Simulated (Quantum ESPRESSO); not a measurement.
# Band extrema and thermoelectric coefficients of ZnSe, part 2 of 6

Wanted: the gap, valleys, effective masses and constant-relaxation-time transport of ZnSe.

Quantum ESPRESSO 7.5; DFT PBEsol, scalar-relativistic, plane waves, GBRV ultrasoft pseudopotentials.

So far, gap on the ground-state mesh (eV): step 2 (a first look on a coarse mesh) 1.16.

### Step 3. Relaxation

Band edges move by tens of meV for each per cent of volume, so cell and ions are relaxed before anything is read from the bands.

Contents of relax.in:

```
&control
   calculation = 'vc-relax'
   prefix = 'x'
   outdir = './tmp'
   pseudo_dir = './pseudo'
   tprnfor = .true.
   tstress = .true.
   forc_conv_thr = 2.0d-05
   etot_conv_thr = 1.0d-07
   nstep = 40
/
&system
   ibrav = 0
   nat = 2
   ntyp = 2
   ecutwfc = 45.0
   ecutrho = 270.0
   occupations = 'fixed'
   nbnd = 15
/
&electrons
   conv_thr = 1.0d-11
   mixing_beta = 0.7
   electron_maxstep = 100
/
&ions
/
&cell
   press_conv_thr = 0.1
/
ATOMIC_SPECIES
 Se     78.9710  Se.upf
 Zn     65.3800  Zn.upf
CELL_PARAMETERS angstrom
     0.000000000    2.834000000    2.834000000
     2.834000000    0.000000000    2.834000000
     2.834000000    2.834000000    0.000000000
ATOMIC_POSITIONS crystal
 Se     0.000000000   0.000000000   0.000000000
 Zn     0.250000000   0.250000000   0.250000000
K_POINTS automatic
 8 8 8 0 0 0
```

The run is started by

```console
$ OMP_NUM_THREADS=1 mpirun -n 4 pw.x -nk 4 -in relax.in > relax.out
```

Log:

```text
[banner, memory and clock lines left out]
Program PWSCF v.7.5

     Message from routine setup:
     using ibrav=0 with symmetry is DISCOURAGED, use correct ibrav instead

     G-vector sticks info

     bravais-lattice index     =            0
     lattice parameter (alat)  =       7.5738  a.u.
     unit-cell volume          =     307.2035 (a.u.)^3
     number of atoms/cell      =            2
     number of atomic types    =            2
     number of electrons       =        26.00
     number of Kohn-Sham states=           15
     kinetic-energy cutoff     =      45.0000  Ry
     charge density cutoff     =     270.0000  Ry
     scf convergence threshold =      1.0E-11
     mixing beta               =       0.7000
     number of iterations used =            8  plain     mixing
     energy convergence thresh.=      1.0E-07
     force convergence thresh. =      2.0E-05
     press convergence thresh. =      1.0E-01
     Exchange-correlation= SLA  PW   PSX  PSC
                           (   1   4  10   8   0   0   0)
     nstep                     =           40

     celldm(1)=   7.573798  celldm(2)=   0.000000  celldm(3)=   0.000000
     celldm(4)=   0.000000  celldm(5)=   0.000000  celldm(6)=   0.000000

     crystal axes: (cart. coord. in units of alat)
               a(1) = (   0.000000   0.707107   0.707107 )
               a(2) = (   0.707107   0.000000   0.707107 )
               a(3) = (   0.707107   0.707107   0.000000 )

     reciprocal axes: (cart. coord. in units 2 pi/alat)
               b(1) = ( -0.707107  0.707107  0.707107 )
               b(2) = (  0.707107 -0.707107  0.707107 )
               b(3) = (  0.707107  0.707107 -0.707107 )

     PseudoPot. # 1 for Se read from file:
     ./pseudo/Se.upf
     Pseudo is Ultrasoft + core correction, Zval =  6.0
     Using radial grid of  877 points,  6 beta functions with:
                l(1) =   0
                l(2) =   0
                l(3) =   1
                l(4) =   1
                l(5) =   2
                l(6) =   2
     Q(r) pseudized with  8 coefficients,  rinner =    1.300   1.300   1.300
                                                       1.300   1.300

     PseudoPot. # 2 for Zn read from file:
     ./pseudo/Zn.upf
     Pseudo is Ultrasoft, Zval = 20.0
     Using radial grid of  943 points,  6 beta functions with:
                l(1) =   0
                l(2) =   0
                l(3) =   1
                l(4) =   1
                l(5) =   2
                l(6) =   2
     Q(r) pseudized with  8 coefficients,  rinner =    1.100   1.100   1.100
                                                       1.100   1.100

     atomic species   valence    mass     pseudopotential
     Se                6.00    78.97100     Se( 1.00)
     Zn               20.00    65.38000     Zn( 1.00)

     24 Sym. Ops. (no inversion) found

   Cartesian axes

     site n.     atom                  positions (alat units)
         1        Se     tau(   1) = (   0.0000000   0.0000000   0.0000000  )
         2        Zn     tau(   2) = (   0.3535534   0.3535534   0.3535534  )

     number of k points=    29
                       cart. coord. in units 2pi/alat
        k(    1) = (   0.0000000   0.0000000   0.0000000), wk =   0.0039062
        k(    2) = (   0.0883883   0.0883883  -0.0883883), wk =   0.0312500
        k(    3) = (   0.1767767   0.1767767  -0.1767767), wk =   0.0312500
        k(    4) = (   0.2651650   0.2651650  -0.2651650), wk =   0.0312500
        k(    5) = (  -0.3535534  -0.3535534   0.3535534), wk =   0.0156250
        k(    6) = (   0.1767767   0.0000000   0.0000000), wk =   0.0234375
        k(    7) = (   0.2651650   0.0883883  -0.0883883), wk =   0.0937500
        k(    8) = (   0.3535534   0.1767767  -0.1767767), wk =   0.0937500
        k(    9) = (  -0.2651650  -0.4419417   0.4419417), wk =   0.0937500
        k(   10) = (  -0.1767767  -0.3535534   0.3535534), wk =   0.0937500
        k(   11) = (  -0.0883883  -0.2651650   0.2651650), wk =   0.0937500
        k(   12) = (   0.0000000  -0.1767767   0.1767767), wk =   0.0468750
        k(   13) = (   0.3535534   0.0000000   0.0000000), wk =   0.0234375
        k(   14) = (   0.4419417   0.0883883  -0.0883883), wk =   0.0937500
        k(   15) = (  -0.1767767  -0.5303301   0.5303301), wk =   0.0937500
        k(   16) = (  -0.0883883  -0.4419417   0.4419417), wk =   0.0937500
[...]
Dense  grid:    23049 G-vectors     FFT dimensions: (  40,  40,  40)

     Smooth grid:    12507 G-vectors     FFT dimensions: (  36,  36,  36)

     Initial potential from superposition of free atoms

     starting charge      25.9998, renormalised to      26.0000
     Starting wfcs are   17 randomized atomic wfcs

     per-process dynamical memory:    39.5 Mb

     Self-consistent Calculation

     iteration #  1     ecut=    45.00 Ry     beta= 0.70
     Davidson diagonalization with overlap
     ethr =  1.00E-02,  avg # of iterations =  3.0

     Threshold (ethr) on eigenvalues was too large:
     Diagonalizing with lowered threshold

     Davidson diagonalization with overlap
     ethr =  2.72E-04,  avg # of iterations =  2.3

     total energy              =    -504.61335094 Ry
     estimated scf accuracy    <       0.06985101 Ry

     iteration #  2     ecut=    45.00 Ry     beta= 0.70
     Davidson diagonalization with overlap
     ethr =  2.69E-04,  avg # of iterations =  2.7

     total energy              =    -504.62821440 Ry
     estimated scf accuracy    <       0.06639419 Ry

     iteration #  3     ecut=    45.00 Ry     beta= 0.70
     Davidson diagonalization with overlap
     ethr =  2.55E-04,  avg # of iterations =  2.0

     total energy              =    -504.64274255 Ry
     estimated scf accuracy    <       0.00141201 Ry

     iteration #  4     ecut=    45.00 Ry     beta= 0.70
     Davidson diagonalization with overlap
     ethr =  5.43E-06,  avg # of iterations =  3.2

     total energy              =    -504.64300409 Ry
     estimated scf accuracy    <       0.00008185 Ry

     iteration #  5     ecut=    45.00 Ry     beta= 0.70
     Davidson diagonalization with overlap
     ethr =  3.15E-07,  avg # of iterations =  3.9

     total energy              =    -504.64302082 Ry
     estimated scf accuracy    <       0.00000122 Ry

     iteration #  6     ecut=    45.00 Ry     beta= 0.70
     Davidson diagonalization with overlap
     ethr =  4.70E-09,  avg # of iterations =  5.6

     total energy              =    -504.64302375 Ry
     estimated scf accuracy    <       0.00000015 Ry

     iteration #  7     ecut=    45.00 Ry     beta= 0.70
[...]
Se                6.00    78.97100     Se( 1.00)
     Zn               20.00    65.38000     Zn( 1.00)

     24 Sym. Ops. (no inversion) found

   Cartesian axes

     site n.     atom                  positions (alat units)
         1        Se     tau(   1) = (   0.0000000  -0.0000000   0.0000000  )
         2        Zn     tau(   2) = (   0.3510702   0.3510702   0.3510702  )

     number of k points=    29
                       cart. coord. in units 2pi/alat
[...]
k(   22) = (   0.3560542   0.1780271  -0.0000000), wk =   0.0937500
        k(   23) = (  -0.2670406  -0.4450677   0.6230948), wk =   0.1875000
        k(   24) = (  -0.1780271  -0.3560542   0.5340812), wk =   0.0937500
        k(   25) = (  -0.1780271  -0.5340812   0.7121083), wk =   0.0937500
        k(   26) = (  -0.0890135  -0.4450677   0.6230948), wk =   0.1875000
        k(   27) = (   0.0000000  -0.3560542   0.5340812), wk =   0.0937500
        k(   28) = (  -0.7121083   0.1780271   0.0000000), wk =   0.0468750
        k(   29) = (  -0.7121083   0.3560542   0.0000000), wk =   0.0234375

     Dense  grid:    22419 G-vectors     FFT dimensions: (  40,  40,  40)

     Smooth grid:    12195 G-vectors     FFT dimensions: (  36,  36,  36)

     Initial potential from superposition of free atoms

     starting charge      25.9998, renormalised to      26.0000
     Starting wfcs are   17 randomized atomic wfcs

     per-process dynamical memory:    45.0 Mb

     Self-consistent Calculation

[...]
total energy              =    -504.64317704 Ry
[...]
iteration #  5     ecut=    45.00 Ry     beta= 0.70
     Davidson diagonalization with overlap
     ethr =  3.07E-07,  avg # of iterations =  2.1

     total energy              =    -504.64318466 Ry
     estimated scf accuracy    <       0.00000089 Ry

     iteration #  6     ecut=    45.00 Ry     beta= 0.70
     Davidson diagonalization with overlap
     ethr =  3.41E-09,  avg # of iterations =  3.4

     total energy              =    -504.64318530 Ry
     estimated scf accuracy    <       0.00000011 Ry

     iteration #  7     ecut=    45.00 Ry     beta= 0.70
     Davidson diagonalization with overlap
     ethr =  4.38E-10,  avg # of iterations =  4.9

     total energy              =    -504.64318536 Ry
     estimated scf accuracy    <       0.00000005 Ry

     iteration #  8     ecut=    45.00 Ry     beta= 0.70
     Davidson diagonalization with overlap
     ethr =  2.02E-10,  avg # of iterations =  2.3

     total energy              =    -504.64318537 Ry
     estimated scf accuracy    <          4.8E-10 Ry

     iteration #  9     ecut=    45.00 Ry     beta= 0.70
     Davidson diagonalization with overlap
     ethr =  1.84E-12,  avg # of iterations =  6.2

     total energy              =    -504.64318537 Ry
     estimated scf accuracy    <          4.5E-10 Ry

     iteration # 10     ecut=    45.00 Ry     beta= 0.70
     Davidson diagonalization with overlap
     ethr =  1.71E-12,  avg # of iterations =  2.0

     total energy              =    -504.64318537 Ry
     estimated scf accuracy    <          3.2E-12 Ry

     iteration # 11     ecut=    45.00 Ry     beta= 0.70
     Davidson diagonalization with overlap
     ethr =  1.00E-13,  avg # of iterations =  4.0

     total energy              =    -504.64318537 Ry
     estimated scf accuracy    <          2.0E-13 Ry

     iteration # 12     ecut=    45.00 Ry     beta= 0.70
     Davidson diagonalization with overlap
     ethr =  1.00E-13,  avg # of iterations =  1.0

     End of self-consistent calculation

          k = 0.0000 0.0000 0.0000 (  1471 PWs)   bands (ev):

[...]
k = 0.0890 0.0890-0.0890 (  1516 PWs)   bands (ev):

[...]
k = 0.1780 0.1780-0.1780 (  1531 PWs)   bands (ev):

[...]
k = 0.2670 0.2670-0.2670 (  1516 PWs)   bands (ev):

[...]
k = 0.1780 0.0000 0.0000 (  1515 PWs)   bands (ev):

[...]
k = 0.2670 0.0890-0.0890 (  1527 PWs)   bands (ev):

[...]
k = 0.3561 0.1780-0.1780 (  1533 PWs)   bands (ev):

[...]
k =-0.0890-0.2670 0.2670 (  1531 PWs)   bands (ev):

[...]
k = 0.0000-0.1780 0.1780 (  1512 PWs)   bands (ev):

[...]
k = 0.3561 0.0000 0.0000 (  1523 PWs)   bands (ev):

[...]
k = 0.4451 0.0890-0.0890 (  1537 PWs)   bands (ev):

[...]
k =-0.1780-0.5341 0.5341 (  1533 PWs)   bands (ev):

[...]
k =-0.0890-0.4451 0.4451 (  1532 PWs)   bands (ev):

[...]
k = 0.0000-0.3561 0.3561 (  1538 PWs)   bands (ev):

[...]
k = 0.5341-0.0000 0.0000 (  1536 PWs)   bands (ev):

[...]
k =-0.0890-0.6231 0.6231 (  1540 PWs)   bands (ev):

[...]
k = 0.0000-0.5341 0.5341 (  1528 PWs)   bands (ev):

[...]
k =-0.7121 0.0000 0.0000 (  1524 PWs)   bands (ev):

[...]
k = 0.3561 0.1780-0.0000 (  1539 PWs)   bands (ev):

  -118.4570 -72.7850 -72.7849 -72.7848  -6.3259  -0.0962  -0.0243   0.0012
     0.2447   0.2874   3.0255   4.6844   5.5361  10.6676  11.2735

          k =-0.2670-0.4451 0.6231 (  1529 PWs)   bands (ev):

  -118.4570 -72.7850 -72.7849 -72.7848  -6.0653  -0.0346   0.0010   0.1310
     0.2733   0.3241   2.0324   4.1266   5.1591  10.7587  11.9565

          k =-0.1780-0.3561 0.5341 (  1536 PWs)   bands (ev):

  -118.4570 -72.7850 -72.7849 -72.7848  -5.9489  -0.0248   0.0167   0.2235
     0.2679   0.4787   1.4469   3.9900   4.9703  10.7241  11.9181

          k =-0.1780-0.5341 0.7121 (  1543 PWs)   bands (ev):

  -118.4570 -72.7850 -72.7850 -72.7849  -5.9633  -0.0708   0.0547   0.1167
     0.2928   0.3519   2.0956   4.0349   4.5023  10.5148  10.9066

          k =-0.0890-0.4451 0.6231 (  1541 PWs)   bands (ev):

  -118.4570 -72.7850 -72.7850 -72.7849  -5.8451  -0.0290   0.0697   0.1872
     0.2702   0.5160   1.6897   3.4898   4.3443  10.7850  12.0826

          k = 0.0000-0.3561 0.5341 (  1540 PWs)   bands (ev):

  -118.4570 -72.7850 -72.7850 -72.7849  -5.8902  -0.0164   0.0418   0.2139
     0.2554   0.4664   1.7755   3.3744   4.6640  11.1137  12.4601

          k =-0.7121 0.1780 0.0000 (  1542 PWs)   bands (ev):

  -118.4570 -72.7851 -72.7850 -72.7849  -5.8013  -0.0651   0.1090   0.1548
     0.2926   0.5125   1.6498   3.9087   3.9448  10.2226  10.7448

          k =-0.7121 0.3561 0.0000 (  1540 PWs)   bands (ev):

  -118.4570 -72.7850 -72.7850 -72.7849  -5.7985  -0.0141   0.0879   0.2223
     0.2285   0.5779   1.6800   3.6205   3.7005  11.8692  12.1194

     highest occupied, lowest unoccupied level (ev):     6.5075    7.7518

!    total energy              =    -504.64318537 Ry
     estimated scf accuracy    <          8.9E-14 Ry

     The total energy is the sum of the following terms:
     one-electron contribution =    -467.42356918 Ry
     hartree contribution      =     240.01707576 Ry
     xc contribution           =     -71.18945819 Ry
     ewald contribution        =    -206.04723376 Ry

     convergence has been achieved in  12 iterations

     Forces acting on atoms (cartesian axes, Ry/au):

     atom    1 type  1   force =    -0.00000000   -0.00000000    0.00000000
     atom    2 type  2   force =     0.00000000    0.00000000   -0.00000000

     Total force =     0.000000     Total SCF correction =     0.000000

     Computing stress (Cartesian axis) and pressure

          total   stress  (Ry/bohr**3)                   (kbar)     P=        0.26
   0.00000174  -0.00000000  -0.00000000            0.26       -0.00       -0.00
  -0.00000000   0.00000174   0.00000000           -0.00        0.26        0.00
   0.00000000   0.00000000   0.00000174            0.00        0.00        0.26

     XML data file, charge density, pseudopotentials, collected wavefunctions
```

It took 31 s on 4 MPI ranks of Arm Neoverse V1, shared host; peak memory 0.08 GiB; 2.1 min of CPU time.

Step by step:

```
step  energy less that of the first step (eV)  largest force (eV/Å)  volume (Å³)
   1                                   0.0000                0.0000        45.52
   2                                  -0.0021                0.0000        45.22
   3                                  -0.0038                0.0000        44.77
   4                                  -0.0040                0.0000        44.56
   5                                  -0.0040                0.0000        44.57
   6                                  -0.0022                0.0000        44.57
```

```
conventional cell, symmetrised  before  after  change
                         a (Å)   5.668  5.628  -0.7 %
                         b (Å)   5.668  5.628  -0.7 %
                         c (Å)   5.668  5.628  -0.7 %
              volume (Å³/atom)   22.76  22.29  -2.1 %
```

Final coordinates:

```
CELL_PARAMETERS angstrom
0.00000 2.81410 2.81410
2.81410 0.00000 2.81410
2.81410 2.81410 0.00000
ATOMIC_POSITIONS crystal
Se 0.00000 0.00000 0.00000
Zn 0.25000 0.25000 0.25000
```

This step gave:

```
free energy                  : -6866.0203 eV
energy per atom              : -3433.0102 eV
volume per atom              : 22.29 Å³
pressure                     : 0.02600 GPa
gap on the ground-state mesh : 1.244 eV
```

The cell shrank by 2.1 % in volume.

(Continued in part 3 of 6.)

[Launcher and loader lines and one remark on files are left out of these logs.]

[Logs are printed without paths, hosts, clocks, repeated set-up lines and the standing remarks that a program may print on its own settings, such as how far it seeks lower states.]

[Hosts, paths, dates, database ids (printed as entryN), source tags and the programs' standing remarks are cut or masked in the printed files.]
